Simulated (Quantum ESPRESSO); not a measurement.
# The valence band of MoS2 as photoemission sees it, part 4 of 15

What would valence photoemission of MoS2 look like, and what sets its shape?

Quantum ESPRESSO 7.5; DFT, LDA, plane waves, ultrasoft GBRV pseudopotentials, scalar-relativistic (the session's first sound run).

So far. Step 2 (The base run: self-consistent run): At this level the gap is 0.88 eV on the k-mesh of the self-consistent run, which can miss the band edges.

### 4. Projected DOS and spectra (continued)

Shapes are the site's partial DOS without matrix elements, which overweights lines from ligand s bands. The intensity by emission energy less the core level's binding energy, zero at the valence-band maximum; read off at these points; values in % of the unpolarised maximum:

```csv
emission energy less the core level's binding energy (eV),Mo L-beta2,S K-beta,"S K-beta, E along x","S K-beta, E along y","S K-beta, E along z","S L2,3"
-16.50,2.97,0.532,0.506,0.506,0.584,2.19
-16.00,3.59,0.618,0.581,0.581,0.692,3.28
-15.50,4.48,0.755,0.696,0.696,0.873,5.76
-15.00,5.80,0.985,0.887,0.887,1.18,12.0
-14.50,7.78,1.30,1.17,1.17,1.56,21.1
-14.00,10.6,1.64,1.49,1.49,1.95,34.3
-13.50,14.0,2.04,1.82,1.82,2.47,64.8
-13.00,16.1,2.25,1.96,1.96,2.84,99.4
-12.88,16.2,2.21,1.92,1.92,2.80,97.9
-12.50,15.2,1.90,1.68,1.68,2.35,56.9
-12.00,12.3,1.60,1.49,1.49,1.82,18.2
-11.50,9.97,1.58,1.52,1.52,1.69,8.12
-11.00,8.72,1.72,1.69,1.69,1.78,4.61
-10.50,8.37,1.98,1.96,1.96,2.00,2.99
-10.00,8.70,2.36,2.36,2.36,2.36,2.11
-9.50,9.68,2.92,2.94,2.94,2.88,1.58
-9.00,11.4,3.76,3.81,3.81,3.67,1.25
-8.50,14.2,5.12,5.21,5.21,4.94,1.03
-8.00,18.7,7.55,7.72,7.72,7.23,0.895
-7.50,26.0,12.8,13.1,13.1,12.2,0.868
-7.00,37.7,26.5,27.4,27.4,24.8,1.22
-6.50,52.6,53.7,57.1,57.1,47.0,2.36
-6.00,65.1,71.0,77.7,77.7,57.7,3.21
-5.50,73.2,66.9,71.3,71.3,58.3,3.42
-5.00,82.2,75.5,68.3,68.3,89.9,7.90
-4.50,92.3,88.3,79.6,79.6,106,11.8
-4.00,99.0,91.9,96.9,96.9,82.0,5.43
-3.88,99.7,90.7,97.7,97.7,76.7,4.67
-3.68,100.0,85.0,93.1,93.1,69.0,3.55
-3.50,99.6,79.4,86.8,86.8,64.5,2.58
-3.00,97.7,85.1,85.8,85.8,83.9,3.06
-2.50,95.5,99.8,85.9,85.9,128,5.84
-2.00,95.4,87.0,70.7,70.7,120,3.64
-1.50,93.7,63.1,50.3,50.3,88.6,3.74
-1.00,77.8,36.6,29.2,29.2,51.5,1.77
-0.50,54.2,17.7,13.2,13.2,26.7,0.930
0.00,35.5,9.17,7.03,7.03,13.4,0.367
0.50,23.8,5.50,4.59,4.59,7.34,0.181
1.00,16.8,3.86,3.34,3.34,4.91,0.153
```

Sums over each group's atoms; left-over states aren't shared out by site. Site centres, by row:

```csv
group,element,shell,occupied states,centre of occupied part (eV),centre up to the window's top (eV)
Mo1,Mo,5s,0.4467,-9.397,1.905
Mo1,Mo,5p,1.267,-9.223,0.09222
Mo1,Mo,4d,5.01,-4.121,-0.8748
S2,S,3s,1.539,-11.98,-8.94
S2,S,3p,4.035,-3.909,-1.793
S3,S,3s,1.536,-11.99,-8.943
S3,S,3p,4.03,-3.916,-1.79
```

Recipe: projected DOS times atomic cross section and asymmetry factor (unpolarised light, 54.7° from the beam), occupied states only, a Lorentzian width of 0.05 eV growing by 0.05 eV per eV of binding energy, and a resolution of 0.35 eV. Curves are cut 10 eV under the photon energy, above any shell that the free atom's threshold puts out of reach, or at the lower edge of the window: 11.2 eV at 21.2 eV, 16.8 eV at 100 eV, 16.8 eV at 1486.7 eV and 16.8 eV at 5414.7 eV. Matrix elements of the solid and inelastic losses aren't modelled, nor non-dipole terms, which matter above 3 keV.

How the area divides among the shells (%):

```csv
shell,21.2 eV,100 eV,1486.7 eV,5414.7 eV
Mo 5s,0.0,0.4,1.0,3.4
Mo 5p,0.2,0.2,1.0,2.0
Mo 4d,72.9,7.0,44.5,24.7
S 3s,0.0,23.7,31.8,57.6
S 3p,26.9,68.6,21.7,12.3
```

### 5. The base run: bands

The bands are solved at chosen points on the fixed potential.

bands.in reads:

```
&control
  calculation = 'bands'
  prefix = 'pes'
  outdir = './tmp'
  pseudo_dir = './pp'
  verbosity = 'high'
/
&system
  ibrav = 0
  nat = 3
  ntyp = 2
  ecutwfc = 40.0
  ecutrho = 200.0
  occupations = 'smearing'
  nbnd = 23
  smearing = 'fd'
  degauss = 0.00147
/
&electrons
  conv_thr = 1.8e-08
  mixing_beta = 0.5
  electron_maxstep = 120
  diago_full_acc = .true.
/
ATOMIC_SPECIES
Mo 95.9500 mo_lda_v1.uspp.F.UPF
S 32.0600 s_lda_v1.4.uspp.F.UPF
CELL_PARAMETERS angstrom
 1.580000000 0.912213425 6.150000000
 -1.580000000 0.912213425 6.150000000
 0.000000000 -1.824426851 6.150000000
ATOMIC_POSITIONS crystal
Mo 0.000000000 0.000000000 0.000000000
S 0.417000000 0.417000000 0.417000000
S 0.250000000 0.250000000 0.250000000
K_POINTS crystal
87
 0.00000000 0.00000000 0.00000000 1
 0.04166667 0.04166667 0.04166667 1
 0.08333333 0.08333333 0.08333333 1
 0.12500000 0.12500000 0.12500000 1
 0.16666667 0.16666667 0.16666667 1
 0.20833333 0.20833333 0.20833333 1
 ! [... 79 more points ...]
 0.04166667 0.00000000 0.04166667 1
 0.00000000 0.00000000 0.00000000 1
```

On the command line:

```
> OMP_NUM_THREADS=1 mpirun -n 4 pw.x -nk 4 -in bands.in > bands.out
```

Log:

```text
[banner, memory and clock lines left out]
Program PWSCF v.7.5 starts

          URL

     Atomic positions and unit cell read from directory:
     ./tmp/pes.save/

     Message from routine setup:
     using ibrav=0 with symmetry is DISCOURAGED, use correct ibrav instead

     G-vector sticks info

     bravais-lattice index     =            0
     lattice parameter (alat)  =      12.1224  a.u.
     unit-cell volume          =     358.9025 (a.u.)^3
     number of atoms/cell      =            3
     number of atomic types    =            2
     number of electrons       =        26.00
     number of Kohn-Sham states=           23
     kinetic-energy cutoff     =      40.0000  Ry
     charge density cutoff     =     200.0000  Ry
     Exchange-correlation=  SLA  PZ   NOGX NOGC
                           (   1   1   0   0   0   0   0)

     celldm(1)=  12.122418  celldm(2)=   0.000000  celldm(3)=   0.000000
     celldm(4)=   0.000000  celldm(5)=   0.000000  celldm(6)=   0.000000

     crystal axes: (cart. coord. in units of alat)
               a(1) = (   0.246301   0.142202   0.958704 )
               a(2) = (  -0.246301   0.142202   0.958704 )
               a(3) = (   0.000000  -0.284404   0.958704 )

     reciprocal axes: (cart. coord. in units 2 pi/alat)
               b(1) = (  2.030034  1.172041  0.347691 )
               b(2) = ( -2.030034  1.172041  0.347691 )
               b(3) = (  0.000000 -2.344081  0.347691 )

     PseudoPot. # 1 for Mo read from file:
     ./pp/mo_lda_v1.uspp.F.UPF
     Pseudo is Ultrasoft + core correction, Zval = 14.0
     Generated by new atomic code, or converted to UPF format
     Using radial grid of  889 points,  6 beta functions with:
                l(1) =   0
                l(2) =   0
                l(3) =   1
                l(4) =   1
                l(5) =   2
                l(6) =   2
     Q(r) pseudized with  6 coefficients,  rinner =    1.000   1.000   1.000
                                                       1.000   1.000

     PseudoPot. # 2 for S  read from file:
     ./pp/s_lda_v1.4.uspp.F.UPF
     Pseudo is Ultrasoft + core correction, Zval =  6.0
     Generated by new atomic code, or converted to UPF format
     Using radial grid of  907 points,  6 beta functions with:
                l(1) =   0
                l(2) =   0
                l(3) =   1
                l(4) =   1
                l(5) =   2
                l(6) =   2
     Q(r) pseudized with  8 coefficients,  rinner =    1.300   1.300   1.300
                                                       1.300   1.300

     atomic species   valence    mass     pseudopotential
     Mo               14.00    95.95000     Mo( 1.00)
     S                 6.00    32.06000     S ( 1.00)

      6 Sym. Ops. (no inversion) found

                                    s                        frac. trans.

      isym =  1     identity

 cryst.   s( 1) = (     1          0          0      )
                  (     0          1          0      )
                  (     0          0          1      )

 cart.    s( 1) = (  1.0000000 -0.0000000 -0.0000000 )
                  ( -0.0000000  1.0000000 -0.0000000 )
                  ( -0.0000000  0.0000000  1.0000000 )

      isym =  2     120 deg rotation - cryst. axis [0,0,1]

 cryst.   s( 2) = (     0          1          0      )
                  (     0          0          1      )
                  (     1          0          0      )

 cart.    s( 2) = ( -0.5000000 -0.8660254 -0.0000000 )
                  (  0.8660254 -0.5000000 -0.0000000 )
                  ( -0.0000000 -0.0000000  1.0000000 )

      isym =  3     120 deg rotation - cryst. axis [0,0,-1]

 cryst.   s( 3) = (     0          0          1      )
                  (     1          0          0      )
                  (     0          1          0      )

 cart.    s( 3) = ( -0.5000000  0.8660254  0.0000000 )
                  ( -0.8660254 -0.5000000 -0.0000000 )
                  ( -0.0000000 -0.0000000  1.0000000 )

      isym =  4     inv. 180 deg rotation - cart. axis [1,0,0]

 cryst.   s( 4) = (     0          1          0      )
                  (     1          0          0      )
                  (     0          0          1      )

 cart.    s( 4) = ( -1.0000000 -0.0000000 -0.0000000 )
                  ( -0.0000000  1.0000000 -0.0000000 )
                  ( -0.0000000  0.0000000  1.0000000 )

      isym =  5     inv. 180 deg rotation - cryst. axis [0,1,0]

 cryst.   s( 5) = (     1          0          0      )
                  (     0          0          1      )
                  (     0          1          0      )

 cart.    s( 5) = (  0.5000000  0.8660254  0.0000000 )
                  (  0.8660254 -0.5000000 -0.0000000 )
                  ( -0.0000000 -0.0000000  1.0000000 )

      isym =  6     inv. 180 deg rotation - cryst. axis [1,1,0]

 cryst.   s( 6) = (     0          0          1      )
                  (     0          1          0      )
                  (     1          0          0      )

 cart.    s( 6) = (  0.5000000 -0.8660254 -0.0000000 )
                  ( -0.8660254 -0.5000000 -0.0000000 )
                  ( -0.0000000 -0.0000000  1.0000000 )

   Cartesian axes

     site n.     atom                  positions (alat units)
         1        Mo     tau(   1) = (   0.0000000   0.0000000   0.0000000  )
         2        S      tau(   2) = (  -0.0000000  -0.0000000   1.1993393  )
         3        S      tau(   3) = (   0.0000000  -0.0000000   0.7190283  )

   Crystallographic axes

     site n.     atom                  positions (cryst. coord.)
         1        Mo     tau(   1) = (  0.0000000  0.0000000  0.0000000  )
         2        S      tau(   2) = (  0.4170000  0.4170000  0.4170000  )
         3        S      tau(   3) = (  0.2500000  0.2500000  0.2500000  )

     number of k points=    87  Fermi-Dirac smearing, width (Ry)=  0.0015
                       cart. coord. in units 2pi/alat
        k(    1) = (   0.0000000   0.0000000   0.0000000), wk =   0.0229885
        k(    2) = (  -0.0000000  -0.0000000   0.0434614), wk =   0.0229885
        k(    3) = (  -0.0000000  -0.0000000   0.0869229), wk =   0.0229885
        k(    4) = (  -0.0000000   0.0000000   0.1303843), wk =   0.0229885
        k(    5) = (  -0.0000000  -0.0000000   0.1738457), wk =   0.0229885
        k(    6) = (  -0.0000000   0.0000000   0.2173071), wk =   0.0229885
        k(    7) = (  -0.0000000   0.0000000   0.2607686), wk =   0.0229885
        k(    8) = (  -0.0000000   0.0000000   0.3042300), wk =   0.0229885
        k(    9) = (  -0.0000000   0.0000000   0.3476914), wk =   0.0229885
        k(   10) = (  -0.0000000  -0.0000000   0.3911529), wk =   0.0229885
[...]
k =-0.0000-0.0000 0.1738 (  1487 PWs)   bands (ev):

   -50.5044 -24.7293 -24.4888 -24.4888  -4.0949  -2.4956   4.0913   7.4480
     7.4480   8.6005   8.6005   8.7768  10.4187  12.9678  12.9678  13.3568
    13.3568  16.3228  19.0022  19.4624  20.9165  20.9165  22.7959

          k =-0.0000 0.0000 0.2173 (  1493 PWs)   bands (ev):

   -50.5044 -24.7293 -24.4888 -24.4888  -4.0680  -2.5447   4.1977   7.4463
     7.4463   8.5316   8.6038   8.6038  10.5490  12.9780  12.9780  13.3419
    13.3419  16.3365  19.0579  19.6046  20.8937  20.8937  22.8336

          k =-0.0000 0.0000 0.2608 (  1499 PWs)   bands (ev):

   -50.5044 -24.7293 -24.4888 -24.4888  -4.0374  -2.5986   4.3186   7.4445
     7.4445   8.2901   8.6073   8.6073  10.6601  12.9895  12.9895  13.3253
    13.3253  16.3501  19.1188  19.7717  20.8672  20.8672  22.8836

          k =-0.0000 0.0000 0.3042 (  1517 PWs)   bands (ev):

   -50.5044 -24.7293 -24.4888 -24.4888  -4.0048  -2.6543   4.4484   7.4427
     7.4427   8.0584   8.6108   8.6108  10.7522  13.0019  13.0019  13.3080
    13.3080  16.3626  19.1814  19.9574  20.8388  20.8388  22.9435

          k =-0.0000 0.0000 0.3477 (  1524 PWs)   bands (ev):

[...]
13.2909  16.3734  19.2416  20.1522  20.8111  20.8111  22.8789

          k =-0.0000-0.0000 0.3912 (  1524 PWs)   bands (ev):

[...]
13.2753  16.3819  19.2950  20.3423  20.7864  20.7864  22.7210

          k =-0.0000-0.0000 0.4346 (  1521 PWs)   bands (ev):

[...]
13.2625  16.3881  19.3373  20.5086  20.7670  20.7670  22.5851

          k =-0.0000 0.0000 0.4781 (  1539 PWs)   bands (ev):

[...]
13.2540  16.3918  19.3645  20.6262  20.7547  20.7547  22.4896

          k =-0.0000 0.0000 0.5215 (  1536 PWs)   bands (ev):

[...]
13.2510  16.3931  19.3739  20.6693  20.7504  20.7504  22.4545

          k = 0.1078 0.0000 0.5215 (  1520 PWs)   bands (ev):

[...]
13.2183  16.5498  19.5203  20.5775  20.7102  20.8541  22.4395

          k = 0.2156 0.0000 0.5215 (  1520 PWs)   bands (ev):

[...]
13.2940  16.9842  19.8797  20.2812  20.7055  21.1369  22.1931

          k = 0.3235 0.0000 0.5215 (  1524 PWs)   bands (ev):

[...]
13.5571  17.6191  19.8345  20.3194  20.7111  21.4644  21.8696

          k = 0.4313 0.0000 0.5215 (  1526 PWs)   bands (ev):

[...]
k = 0.5391 0.0000 0.5215 (  1526 PWs)   bands (ev):

[...]
k = 0.6469 0.0000 0.5215 (  1530 PWs)   bands (ev):

[...]
k = 0.7547 0.0000 0.5215 (  1532 PWs)   bands (ev):

[...]
k = 0.8625 0.0000 0.5215 (  1532 PWs)   bands (ev):

[...]
k = 0.9704 0.0000 0.5215 (  1544 PWs)   bands (ev):

[...]
k = 1.0782 0.0000 0.5215 (  1552 PWs)   bands (ev):

[...]
k = 1.1860 0.0000 0.5215 (  1552 PWs)   bands (ev):

[...]
k = 1.2938 0.0000 0.5215 (  1550 PWs)   bands (ev):

[...]
k = 1.3831-0.0516 0.1738 (  1550 PWs)   bands (ev):

[...]
k = 1.3525 0.0016 0.1738 (  1554 PWs)   bands (ev):

[...]
k = 1.3218 0.0547 0.1738 (  1554 PWs)   bands (ev):

[...]
k = 1.2911 0.1078 0.1738 (  1554 PWs)   bands (ev):

[...]
k = 0.3383 0.1953 0.0579 (  1525 PWs)   bands (ev):

[...]
k = 0.2538 0.1465 0.0435 (  1516 PWs)   bands (ev):

[...]
k = 0.1692 0.0977 0.0290 (  1510 PWs)   bands (ev):

[...]
k = 0.0846 0.0488 0.0145 (  1510 PWs)   bands (ev):

[...]
k = 0.0000 0.0000 0.0000 (  1511 PWs)   bands (ev):

[...]
k = 0.1153-0.0000-0.0000 (  1508 PWs)   bands (ev):

[...]
k = 0.2305 0.0000 0.0000 (  1508 PWs)   bands (ev):

[...]
k = 0.3458-0.0000-0.0000 (  1524 PWs)   bands (ev):

[...]
k = 0.4610 0.0000-0.0000 (  1526 PWs)   bands (ev):

[...]
k = 0.5763-0.0000-0.0000 (  1528 PWs)   bands (ev):

[...]
k = 0.6916-0.0000-0.0000 (  1528 PWs)   bands (ev):

[...]
k = 0.8068-0.0000-0.0000 (  1530 PWs)   bands (ev):

[...]
k = 0.9221-0.0000 0.0000 (  1540 PWs)   bands (ev):

[...]
k = 1.0373 0.0000 0.0000 (  1542 PWs)   bands (ev):

[...]
k = 1.1526-0.0000 0.0000 (  1548 PWs)   bands (ev):

[...]
k = 1.2679 0.0000-0.0000 (  1552 PWs)   bands (ev):

[...]
k = 1.3831-0.0000-0.0000 (  1552 PWs)   bands (ev):

[...]
k = 1.3385-0.0258 0.3477 (  1552 PWs)   bands (ev):

[...]
k = 1.3115-0.0725 0.3477 (  1546 PWs)   bands (ev):

[...]
k = 1.2846-0.1192 0.3477 (  1542 PWs)   bands (ev):

[...]
k = 1.2576-0.1658 0.3477 (  1538 PWs)   bands (ev):

[...]
k = 1.2307-0.2125 0.3477 (  1544 PWs)   bands (ev):

[...]
k = 1.2037-0.2592 0.3477 (  1538 PWs)   bands (ev):

[...]
k = 1.1767-0.3059 0.3477 (  1540 PWs)   bands (ev):

[...]
k = 1.1498-0.3526 0.3477 (  1540 PWs)   bands (ev):

[...]
k = 1.1228-0.3993 0.3477 (  1540 PWs)   bands (ev):

[...]
k = 1.0959-0.4460 0.3477 (  1538 PWs)   bands (ev):

[...]
k = 1.0689-0.4926 0.3477 (  1534 PWs)   bands (ev):

[...]
k = 1.0420-0.5393 0.3477 (  1536 PWs)   bands (ev):

[...]
k = 1.0150-0.5860 0.3477 (  1538 PWs)   bands (ev):

[...]
k = 0.6767-0.3907 0.2318 (  1531 PWs)   bands (ev):

[...]
k = 0.5921-0.3418 0.2028 (  1526 PWs)   bands (ev):

[...]
14.3468  17.9353  18.6995  19.4738  20.7034  21.8587  22.5413

          k = 0.5075-0.2930 0.1738 (  1526 PWs)   bands (ev):

[...]
14.1291  18.1641  18.9479  19.8118  20.4376  21.7300  22.9054

          k = 0.4229-0.2442 0.1449 (  1528 PWs)   bands (ev):

[...]
13.8840  18.1729  19.3406  19.6898  20.4657  21.4045  22.7367

          k = 0.3383-0.1953 0.1159 (  1520 PWs)   bands (ev):

[...]
13.6271  17.8458  19.4301  19.7947  20.6625  21.0377  22.2092

          k = 0.2538-0.1465 0.0869 (  1517 PWs)   bands (ev):

   -50.4982 -24.7170 -24.5508 -24.5028  -3.8937  -2.3428   4.1984   6.9817
     7.6961   7.8303   8.2529   9.4768  10.0674  12.6848  12.9192  13.0594
    13.3847  17.3163  19.3390  19.7900  20.6555  21.3089  21.7017

          k = 0.1692-0.0977 0.0579 (  1508 PWs)   bands (ev):

   -50.5016 -24.7237 -24.5172 -24.4952  -4.0324  -2.3728   4.0307   7.2240
     7.5628   8.1925   8.4295   9.5433  10.0208  12.8507  13.0525  13.1173
    13.2693  16.7994  19.2601  19.3947  20.7932  21.3011  21.9007

          k = 0.0846-0.0488 0.0290 (  1508 PWs)   bands (ev):

   -50.5037 -24.7279 -24.4960 -24.4904  -4.1177  -2.3908   3.9230   7.3915
     7.4797   8.4773   8.5504   9.6011   9.8747  12.9161  12.9976  13.2892
    13.3506  16.4278  19.0141  19.2335  20.9115  21.0448  22.4770

          k = 0.0000 0.0000 0.0000 (  1511 PWs)   bands (ev):

   -50.5044 -24.7293 -24.4888 -24.4888  -4.1465  -2.3968   3.8860   7.4515
     7.4515   8.5937   8.5937   9.6820   9.7356  12.9481  12.9481  13.3864
    13.3864  16.2907  18.8885  19.2028  20.9565  20.9565  22.7456

     XML data file, pseudopotentials, collected wavefunctions

                                        0.00s GPU  (    1383 calls)
```

It took 38 s on 4 MPI ranks of Arm Neoverse V2, shared host; 2.5 min of CPU time.

This step gave:

- gap on the path: 0.8577 eV
- least direct gap on the path: 1.708 eV
- valence top on path: 3.00e-4 eV

Electronic bands along the path, in eV, zero at the valence-band maximum; v1 is the highest filled band, c1 the lowest empty one:

```csv
point,v4,v3,v2,v1,c1,c2,c3,c4
Γ,-2.36,-2.36,-1.27,-1.22,2.00,2.00,2.43,2.43
halfway,-2.66,-2.35,-2.35,-0.29,2.04,2.04,2.37,2.37
T,-3.52,-2.33,-2.33,0.00,2.09,2.09,2.30,2.30
halfway,-4.10,-2.83,-1.94,-1.56,1.41,1.75,2.15,3.52
H2,-4.40,-3.81,-2.82,-0.84,0.93,2.22,2.98,4.18
jump to H0,-4.40,-3.81,-2.82,-0.84,0.93,2.22,2.98,4.18
halfway,-3.86,-3.19,-2.55,-1.15,1.32,2.24,2.60,3.94
L,-4.08,-2.35,-1.67,-1.53,1.54,1.96,3.39,3.47
halfway,-3.38,-2.61,-1.68,-1.55,1.17,1.75,2.53,3.01
Γ,-2.36,-2.36,-1.27,-1.22,2.00,2.00,2.43,2.43
halfway,-3.81,-2.79,-1.60,-1.55,0.86,1.74,2.23,3.63
S0,-4.41,-3.73,-2.87,-0.82,0.90,2.23,2.96,4.20
jump to S2,-4.41,-3.73,-2.87,-0.82,0.90,2.23,2.96,4.20
halfway,-4.08,-3.25,-2.76,-1.09,1.45,2.37,2.96,3.53
F,-4.01,-2.93,-1.85,-1.35,1.50,2.09,2.91,3.90
halfway,-3.34,-2.65,-2.00,-1.41,1.31,1.61,2.49,3.18
Γ,-2.36,-2.36,-1.27,-1.22,2.00,2.00,2.43,2.43
```

At this level the gap is 0.86 eV on the path.

The path shows an indirect gap of 0.86 eV (valence top at T, conduction bottom between Γ and S0). The least direct gap is 1.71 eV.

(Continued in part 5 of 15.)

[Logs are printed without paths, hosts, clocks, repeated set-up lines and the standing remarks that a program may print on its own settings, such as how far it seeks lower states.]

[Hosts, paths, dates, database ids (printed as entryN), source tags and the programs' standing remarks are cut or masked in the printed files.]

[Maps of the electrostatic potential energy from the unnamed code leave out the sawtooth potential of an applied field or a dipole correction, so their vacuum need not be flat; work functions include it.]

[Peak lists hold at most the 14 tallest peaks of each spectrum; further lines can be left out.]
